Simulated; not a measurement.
# Sc2CO2 MXene monolayer in a perpendicular field, part 2 of 2

Aim: how the Sc2CO2 MXene monolayer screens a field along its normal, and what the field does to its bands. A positive field points along +c.

Plane-wave DFT, PBE-D3(BJ), built-in PAW (set soft_1); PAW set soft_1.

So far. Step 2 (Relaxation): The lattice constant a goes from 3.226 to 3.209 Å.

## Step 3: Single point, field 0

A sawtooth potential applies the field, turning back in the middle of the vacuum. With the dipole correction the typed value is the field outside the slab. The induced dipole is small, so the SCF threshold is tight.

The cell differs from the one that the last finished run ended in (c 40.650 → 22.879 Å).

input.yaml

```yaml
crystal:
  lattice:
    - [3.208986481, 0.0, 0.0]
    - [-1.6044932405, 2.7790638129, 0.0]
    - [0.0, 0.0, 22.8788176312]
  atoms:
    - { symbol: O, position: [0.3333333333, 0.6666666667, 0.3933769719] }
    - { symbol: Sc, position: [0.6666666667, 0.3333333333, 0.4265840152] }
    - { symbol: C, position: [0.0, 0.0, 0.5] }
    - { symbol: Sc, position: [0.3333333333, 0.6666666667, 0.5734159848] }
    - { symbol: O, position: [0.6666666667, 0.3333333333, 0.6066230281] }
kpoints:
  mp_grid: { grid: [18, 18, 1] }
  band_path:
    path: [[0, 0, 0], [0.5, 0, 0], [0.33333333, 0.33333333, 0], [0, 0, 0]]
    npoints: 16
hamiltonian:
  xc: pbe
  dispersion: d3bj
  pseudopotentials: { kind: paw, paw: { folder: soft_1 } }
scf:
  occupations: { method: fermi_dirac, width: 0.02585 }
  convergence: { dr2_threshold: 1.0e-10 }
efield:
  axis: 3
  dipole_correction: true
  ramp_position: 0.97
  ramp_width: 0.06
  amplitude: 0
output:
  dos: { projected: true, e_range: [-6, 5] }
  write_potential: true
  write_density: true
  volumetric_format: npy
  elf: true
```

Command:

```console
$ dft run input.yaml --threads 2 --pin off --max-ram 3072MiB --backend cpu --events-out ev --progress --plain --runs-dir out
```

Numbers of over 12 decimals in the logs are rounded to 6 here.

Log:

```text
[...]
Crystal: 5 atoms, lattice volume = 204.033 Å³
Basis set: ecut = 420 eV, 4085 PW (Γ)
Bands: 24, of which v1, the nominal top of the filled ones, is band 19 counted from 1 (18 counted from 0)
Symmetry: 6 space group operations
k-points: 37 of 324 (time reversal used)
[...]
SCF iter   1: F=—  HF=-5667.335848 eV  |F-HF|=—  |Δ(HF+E_count)|=         —  Δρ=9.47e-2  dr2=2.01e1  ethr=3.10e-3  p=0.000 e·Å  D=8.25e-14 V/Å  ΔV_dip=-0.00 eV  dr2_dipole=4.85e-9  V_vac-E_F(+/−)=10.12/10.12 eV  ⟨swp⟩=6.4  Hψ=4278  notcnv=0
efield: sawtooth ramp at fractional position 0.9700 (set: `efield.ramp_position`, or a place that a band, a saddle search or an elastic batch's reference lends), width 0.0600; the density the first Hamiltonian is built on has a dipole p = 0.000 e·Å; the dipole correction subtracts the counter field D = 8.25e-14 V/Å, which shifts the + side's vacuum level by -0.00 eV against the − side's; the planar-averaged density in the ramp window peaks in size at 1.7e-6 e/Å³
[...]
SCF iter   2: F=—  HF=-5689.607092 eV  |F-HF|=—  |Δ(HF+E_count)|=    2.23e1  Δρ=2.95e-1  dr2=2.49e2  ethr=3.10e-3  p=0.000 e·Å  D=2.15e-4 V/Å  ΔV_dip=-0.00 eV  dr2_dipole=1.41e-4  V_vac-E_F(+/−)=4.75/4.75 eV  ⟨swp⟩=5.3  Hψ=2977  notcnv=0  defer=24  recentre
[...]
SCF iter  16: F=-5662.205084 eV  HF=-5662.205084 eV  |F-HF|=3.64e-11  |Δ(HF+E_count)|=  1.73e-11  Δρ=6.69e-8  dr2=4.74e-11  ethr=1.00e-12  p=-0.000 e·Å  D=-5.77e-7 V/Å  ΔV_dip=0.00 eV  dr2_dipole=1.23e-11  V_vac-E_F(+/−)=6.53/6.53 eV  ⟨swp⟩=2.0  Hψ=1662  notcnv=0
the search or the solves at the SCF's close seem to have found levels that the self-consistency loop had missed (the run counts 1). By its estimate they hold under 1e-12 electrons; where the run keeps them, the occupations were computed again with them
SCF 1 converged in 16 iterations: F = -5662.205084 eV  dr2 = 4.74e-11
[...]
NSCF: frozen V_eff on 49 k-points
efield: sawtooth ramp at fractional position 0.9700 (kept from the solve that this one continues, or follows in the run), width 0.0600; the density the first Hamiltonian is built on has a dipole p = -0.000 e·Å; the dipole correction subtracts the counter field D = -5.77e-7 V/Å, which shifts the + side's vacuum level by +0.00 eV against the − side's; the planar-averaged density in the ramp window peaks in size at 1.9e-6 e/Å³
[...]
SCF converged after 16 iterations
Free energy (F): -5662.205084 eV
[...]
Internal energy: -5662.196942 eV  (E = F + TS)
E sigma→0 (E₀):  -5662.201013 eV
Entropy (-TS):   -0.008142 eV (-1.628 meV/atom)
Fermi energy:    -1.877989 eV
Dipole field:    D = 0.000004 V/Å  (p = 0.000005 e·Å, saw-weighted, corrected)
Work function:   Φ+ = 6.5290 eV   Φ− = 6.5291 eV
Levels:          The Fermi level and band energies are counted from a zero that moves with the ramp; work functions are not
[...]
--- Band table (eV; the first three rows and the last of 37) ---
  k-point 0: bands = [... 15 lower, -4.9189, -4.6423, -2.1471, -0.1531, -0.1531, 2.2849, 2.2849, 2.6268, ... 1 higher]
  k-point 1: bands = [... 15 lower, -4.8983, -4.6103, -2.0904, -0.3667, -0.2298, 2.3055, 2.3673, 2.4076, ... 1 higher]
  k-point 2: bands = [... 15 lower, -4.8394, -4.5233, -1.9609, -0.8996, -0.4230, 2.1604, 2.3970, 2.5711, ... 1 higher]
  k-point 36: bands = [... 15 lower, -4.2197, -4.2197, -2.9922, -2.8254, -2.8254, 1.7462, 2.5514, 2.6022, ... 1 higher]
```

Wall time 13 s (2 threads of Intel Xeon Platinum 8375C at 2.90GHz (Ice Lake), shared host); peak memory 0.76 GiB; 25 s of CPU time.

This step gave:

- energy at zero smearing: -5662.2010 eV
- work function, upper face: 6.529 eV
- dipole along the normal: 4.62e-6 e·Å

Running mean over a fixed 2.7 Å (it still follows the layers) of the planar mean; the ramp of the sawtooth is left out. Table of electron's electrostatic potential energy less the Fermi level by z:

z (Å), electron's electrostatic potential energy less the Fermi level (eV) and a bar from the least value:
```
      3.5       6.53 ##############################
      4.0       6.53 ##############################
      4.5       6.53 ##############################
      5.0       6.53 ##############################
      5.5       6.53 ##############################
      6.0       6.52 ##############################
      6.5       6.47 ##############################
      7.0       6.23 #############################
      7.5       4.83 ##########################
      8.0       1.94 ####################
      8.5      -1.48 ############
      9.0      -4.23 #####
      9.5      -5.63 ##
     10.0      -6.64 
     10.5      -6.29 #
     11.0      -4.32 #####
     11.5      -3.49 #######
     12.0      -4.80 ####
     12.5      -6.58 
     13.0      -6.45 
     13.5      -5.36 ###
     14.0      -3.69 #######
     14.5      -0.68 ##############
     15.0       2.74 #####################
     15.5       5.32 ###########################
     16.0       6.33 ##############################
     16.5       6.49 ##############################
     17.0       6.52 ##############################
     17.5       6.53 ##############################
     18.0       6.53 ##############################
     18.5       6.53 ##############################
     19.0       6.53 ##############################
     19.5       6.53 ##############################
```

The density of states has structure finer than the step of the table below, so its rows give means over 0.25 eV, whole bins alone (the curve runs from -6 to 1.99 eV). Peaks (eV: height): -3.600: 7.44, -3.240: 15.8, -3.050: 6.84, -2.640: 14.0, -2.470: 13.5, -2.420: 12.7, -2.310: 9.70.

The density of states by energy, zero at the Fermi level; means over each step:

| energy (eV) | density of states (states/eV a cell) |
| --- | --- |
| -4.25 | 0 |
| -4.00 | 0.299 |
| -3.75 | 2.94 |
| -3.50 | 5.01 |
| -3.25 | 7.29 |
| -3.00 | 5.40 |
| -2.75 | 9.66 |
| -2.50 | 10.6 |
| -2.25 | 5.37 |
| -2.00 | 1.30 |
| -1.75 | 0 |
| -1.50 | 1.61 |
| -1.25 | 3.24 |
| -1.00 | 1.36 |
| -0.75 | 2.60 |
| -0.50 | 2.86 |
| -0.25 | 2.64 |
| 0.00 | 3.40 |
| 0.25 | 1.53 |
| 0.50 | 1.87 |
| 0.75 | 1.01 |
| 1.00 | 0.743 |
| 1.25 | 0.579 |
| 1.50 | 0.463 |
| 1.75 | 0.114 |

Projected DOS per atom over height of the atomic layer and energy from the Fermi level. Layers: O Sc C Sc O from below.

Values in states/eV, 22 rows by 5 columns, each cell a mean:
```
0.00 0.00 0.05 0.00 0.00
0.02 0.03 0.38 0.03 0.02
0.02 0.06 0.50 0.06 0.02
0.03 0.11 0.79 0.11 0.03
0.06 0.16 1.33 0.16 0.06
0.31 0.21 1.95 0.21 0.31
0.24 0.22 1.64 0.22 0.24
0.23 0.25 1.65 0.25 0.23
0.33 0.22 1.12 0.22 0.33
0.45 0.16 0.66 0.16 0.45
0.06 0.01 0.00 0.01 0.06
1.85 0.28 0.22 0.28 1.85
3.90 0.96 0.88 0.96 3.90
2.21 0.75 0.52 0.75 2.21
2.33 0.81 0.21 0.81 2.33
1.28 0.60 0.50 0.60 1.28
0.10 0.06 0.07 0.06 0.10
0.00 0.00 0.00 0.00 0.00
0.00 0.00 0.00 0.00 0.00
0.00 0.00 0.00 0.00 0.00
0.00 0.00 0.00 0.00 0.00
0.00 0.00 0.00 0.00 0.00
```
Columns: height of the atomic layer (Å) from 9 to 13.9 (not evenly spaced); rows upwards: energy from the Fermi level (eV) from -5.96 to 1.96.

Electronic bands along the path, in eV, zero at the Fermi level:

| point | band 16 | band 17 | band 18 | band 19 | band 20 | band 21 | band 22 | band 23 |
| --- | --- | --- | --- | --- | --- | --- | --- | --- |
| Γ | -3.04 | -2.76 | -0.27 | 1.72 | 1.72 | 4.16 | 4.16 | 4.50 |
| halfway | -2.71 | -2.33 | -0.67 | 0.00 | 0.87 | 3.74 | 4.27 | 4.52 |
| M | -2.41 | -2.00 | -1.50 | -0.65 | 0.47 | 3.80 | 4.55 | 4.64 |
| halfway | -2.41 | -2.19 | -1.37 | -0.73 | -0.25 | 3.85 | 4.32 | 4.50 |
| K | -2.34 | -2.34 | -1.11 | -0.95 | -0.95 | 3.62 | 4.43 | 4.48 |
| halfway | -2.48 | -2.38 | -0.86 | -0.06 | 0.39 | 3.78 | 4.10 | 4.76 |
| Γ | -3.04 | -2.76 | -0.27 | 1.72 | 1.72 | 4.16 | 4.16 | 4.50 |

ELF in the ca plane at fractional y = 0.333, with atoms of Sc and O within 0.2 Å of it. It is the smooth field of the valence electrons, not physical close to the nuclei.

Values, 5 rows by 16 columns, each cell a mean:
```
0.00 0.00 0.00 0.00 0.01 0.07 0.23 0.49 0.22 0.24 0.29 0.74 0.48 0.05 0.00 0.00
0.00 0.00 0.00 0.00 0.00 0.01 0.42 0.40 0.20 0.13 0.53 0.63 0.62 0.09 0.00 0.00
0.00 0.00 0.00 0.00 0.01 0.07 0.25 0.50 0.21 0.23 0.31 0.74 0.49 0.05 0.00 0.00
0.00 0.00 0.00 0.00 0.02 0.28 0.50 0.15 0.50 0.45 0.17 0.18 0.11 0.01 0.00 0.00
0.00 0.00 0.00 0.00 0.02 0.28 0.52 0.15 0.51 0.46 0.16 0.15 0.10 0.01 0.00 0.00
```
Columns run along c (16.0 Å, from fractional 0.11 to 0.81 of the cell), rows up along a (3.2 Å). Atoms in or near the plane, at fractional coordinates: Sc at (0.43, 0.67), O at (0.61, 0.67).

Electrostatic potential energy in the ca plane at fractional y = 0.333, with atoms of Sc and O within 0.2 Å of it. With pseudopotentials it is smooth inside the atoms' cores, unlike the true potential.

Values in eV, 5 rows by 16 columns, each cell a mean:
```
  5   5   5   5   5   5   4  -4 -27  -9   1  -1 -14   1   5   5
  5   5   5   5   5   5   3 -10 -39 -18   2   1 -34  -8   5   5
  5   5   5   5   5   5   4  -4 -28 -10   1  -1 -15   0   5   5
  5   5   5   5   5   5   4   2  -3  -1  -1  -7  -6   3   5   5
  5   5   5   5   5   5   5   2  -3  -1  -1  -7  -6   3   4   5
```
Columns run along c (16.0 Å, from fractional 0.06 to 0.76 of the cell; values clipped at the 3rd and 97th percentile), rows up along a (3.2 Å). Atoms in or near the plane, at fractional coordinates: Sc at (0.43, 0.67), O at (0.61, 0.67).

Valence density in the ca plane at fractional y = 0.333, with atoms of Sc and O within 0.2 Å of it. It is the smooth field of the valence electrons, not physical close to the nuclei.

Ten steps, logarithmic in the rise over the least value, from '0' (0.0 e/Å³) to '9' (8.1 e/Å³), each cell a mean:
```
00000000000000000001135653222212345531000000
00000000000000000000158986211112468863100000
00000000000000000000269997311112479973100000
00000000000000000000147985211112468852100000
00000000000000000001234553222222345431000000
00000000000000000001233322233322333210000000
00000000000000000001333222233333432100000000
00000000000000000001233322233322333210000000
```
Columns run along c (16.0 Å, from fractional 0.06 to 0.76 of the cell), rows up along a (3.2 Å). Atoms in or near the plane, at fractional coordinates: Sc at (0.43, 0.67), O at (0.61, 0.67).

The work function of the upper face is 6.53 eV.

## Step 4: Atoms held, field 0.1 V/Å

Changes to input.yaml since step 3:

```diff
@@ -26,7 +26,6 @@
   dipole_correction: true
-  ramp_position: 0.97
-  ramp_width: 0.06
-  amplitude: 0
+  ramp_position: 0.9344
+  ramp_width: 0.1311
+  amplitude: 0.1
 output:
-  dos: { projected: true, e_range: [-6, 5] }
   write_potential: true
@@ -34,2 +33 @@
   volumetric_format: npy
-  elf: true
```

Log:

```text
[...]
Crystal: 5 atoms, lattice volume = 204.033 Å³
Basis set: ecut = 420 eV, 4085 PW (Γ)
Bands: 24, of which v1, the nominal top of the filled ones, is band 19 counted from 1 (18 counted from 0)
Symmetry: 6 space group operations
k-points: 37 of 324 (time reversal used)
[...]
k-point 0: bands = [... 15 lower, -4.9129, -4.6415, -2.1473, -0.1532, -0.1532, 2.2837, 2.2837, 2.6255, ... 1 higher]
  k-point 1: bands = [... 15 lower, -4.8921, -4.6094, -2.0905, -0.3668, -0.2299, 2.3029, 2.3658, 2.4095, ... 1 higher]
  k-point 2: bands = [... 15 lower, -4.8326, -4.5223, -1.9610, -0.8998, -0.4231, 2.1590, 2.3980, 2.5636, ... 1 higher]
  k-point 36: bands = [... 15 lower, -4.2283, -4.2095, -2.9923, -2.8361, -2.8147, 1.7457, 2.5516, 2.5863, ... 1 higher]
[key lines of the parts left out:]
SCF converged after 16 iterations
Free energy (F): -5662.206503 eV
Fermi energy:    -1.878092 eV
Dipole field:    D = 0.025158 V/Å  (p = 0.028368 e·Å, saw-weighted, corrected)
```

Elapsed: 13 s, on 2 threads; peak memory 0.67 GiB; 26 s of CPU time.

The dipole is 0.0284 e·Å.

## Step 5: Single point, field -0.1 V/Å

Changes to input.yaml since step 4:

```diff
@@ -28,3 +28,3 @@
   ramp_width: 0.1311
-  amplitude: 0.1
+  amplitude: -0.1
 output:
```

Log:

```text
[...]
Crystal: 5 atoms, lattice volume = 204.033 Å³
Basis set: ecut = 420 eV, 4085 PW (Γ)
Bands: 24, of which v1, the nominal top of the filled ones, is band 19 counted from 1 (18 counted from 0)
Symmetry: 6 space group operations
k-points: 37 of 324 (time reversal used)
[...]
k-point 0: bands = [... 15 lower, -4.9130, -4.6416, -2.1474, -0.1534, -0.1534, 2.2836, 2.2836, 2.6254, ... 1 higher]
  k-point 1: bands = [... 15 lower, -4.8922, -4.6096, -2.0907, -0.3670, -0.2301, 2.3027, 2.3657, 2.4094, ... 1 higher]
  k-point 2: bands = [... 15 lower, -4.8327, -4.5225, -1.9612, -0.9000, -0.4233, 2.1588, 2.3979, 2.5634, ... 1 higher]
  k-point 36: bands = [... 15 lower, -4.2285, -4.2097, -2.9925, -2.8362, -2.8149, 1.7455, 2.5515, 2.5862, ... 1 higher]
[key lines of the parts left out:]
SCF converged after 16 iterations
Free energy (F): -5662.206503 eV
Fermi energy:    -1.878264 eV
Dipole field:    D = -0.025159 V/Å  (p = -0.028368 e·Å, saw-weighted, corrected)
```

The job ended after 13 s (2 threads; peak memory 0.67 GiB; 26 s of CPU time).

The dipole is -0.0284 e·Å.

## Step 6: Response, atoms held

This step: plane-wave DFT, PBE-D3(BJ), built-in PAW (set soft_1); response to a field along the normal, atoms held; PAW set soft_1.

The dipoles give the slope, and the difference of two potentials shows where the field is screened.

This step gave:

```
equivalent conductor thickness p/(ε₀AE) : 5.756 Å
distance between the outer atoms        : 4.879 Å
```

Dipole of the cell against applied field:

| applied field (V/Å) | dipole of the cell (e·Å) |
| --- | --- |
| -0.1000 | -0.0284 |
| 0.0000 | 4.6e-6 |
| 0.1000 | 0.0284 |

Local field over the applied field, running mean. From the potentials at -0.1 and 0.1 V/Å; running mean over 2.5 Å. Table of local field over applied field by z:

z (Å), local field over applied field and a bar:
```
      4.5      1.000 ##############################
      5.0      0.999 ##############################
      5.5      0.997 ##############################
      6.0      0.990 ##############################
      6.5      0.967 #############################
      7.0      0.908 ###########################
      7.5      0.790 #######################
      8.0      0.635 ##################
      8.5      0.462 ############
      9.0      0.310 #######
      9.5      0.197 ###
     10.0      0.130 #
     10.5      0.101 
     11.0      0.099 
     11.5      0.102 
     12.0      0.098 
     12.5      0.105 
     13.0      0.142 #
     13.5      0.221 ####
     14.0      0.343 ########
     14.5      0.503 #############
     15.0      0.675 ###################
     15.5      0.823 ########################
     16.0      0.927 ############################
     16.5      0.975 #############################
     17.0      0.992 ##############################
     17.5      0.998 ##############################
     18.0      0.999 ##############################
     18.5      1.000 ##############################
```

Electrons, planar mean, per unit field. The induced electron density by z:

| z (Å) | induced electron density (e/Å³ per V/Å) |
| --- | --- |
| 4.5 | 8.0e-7 |
| 5.0 | 3.0e-6 |
| 5.5 | 1.1e-5 |
| 6.0 | 4.1e-5 |
| 6.5 | 1.4e-4 |
| 7.0 | 4.5e-4 |
| 7.5 | 0.00127 |
| 8.0 | 0.00290 |
| 8.5 | 0.00323 |
| 9.0 | 0.00157 |
| 9.5 | 4.5e-4 |
| 10.0 | -8.5e-4 |
| 10.5 | 6.7e-4 |
| 11.0 | 4.6e-4 |
| 11.5 | 8.1e-6 |
| 12.0 | -7.3e-4 |
| 12.5 | -3.1e-4 |
| 13.0 | 8.9e-4 |
| 13.5 | -0.00111 |
| 14.0 | -0.00146 |
| 14.5 | -0.00357 |
| 15.0 | -0.00246 |
| 15.5 | -0.00100 |
| 16.0 | -3.4e-4 |
| 16.5 | -1.1e-4 |
| 17.0 | -3.0e-5 |
| 17.5 | -8.2e-6 |
| 18.0 | -2.2e-6 |
| 18.5 | -5.7e-7 |

By hand: between -0.1 and 0.1 V/Å the dipole changes by 0.05674 e·Å, a slope of 0.2837 e·Å²/V. A perfect conductor of thickness t has p = ε₀AEt, so t = 180.95 × 0.2837 / 8.918 = 5.76 Å (e/ε₀ = 180.95 V·Å, A in Å²).

The induced dipole is that of a conductor 5.76 Å thick.

## Step 7: Outcome

| Property | Result |
| --- | --- |
| gap without field | none |
| work function, upper face | 6.53 eV |
| equivalent conductor thickness, atoms held | 5.76 Å |

What this shows: The induced dipole equals that of a perfect conductor 5.76 Å thick, while the outer atoms lie 4.88 Å apart. There is no gap over 0.03 eV, with or without the field. The main runs have no spin polarisation; a magnetic state could lie lower and would change these results. The MXene's terminations sit over the metal atoms of its far layer; the site over carbon or nitrogen, which some compounds prefer, was not run.

[Logs are printed without paths, hosts, clocks, repeated set-up lines and the standing remarks that a program may print on its own settings, such as how far it seeks lower states.]

[Hosts, paths, dates, database ids (printed as entryN), source tags and the programs' standing remarks are cut or masked in the printed files.]

[Maps of the electrostatic potential energy from the program leave out the sawtooth potential of an applied field or a dipole correction, so their vacuum need not be flat; planar profiles and work functions include it.]

[The density of states shown here was stored with 400 of the rows of the run's finer table, so its peaks can read low, often by over a quarter, or be missed, and its means over a window can be off by a tenth or more.]
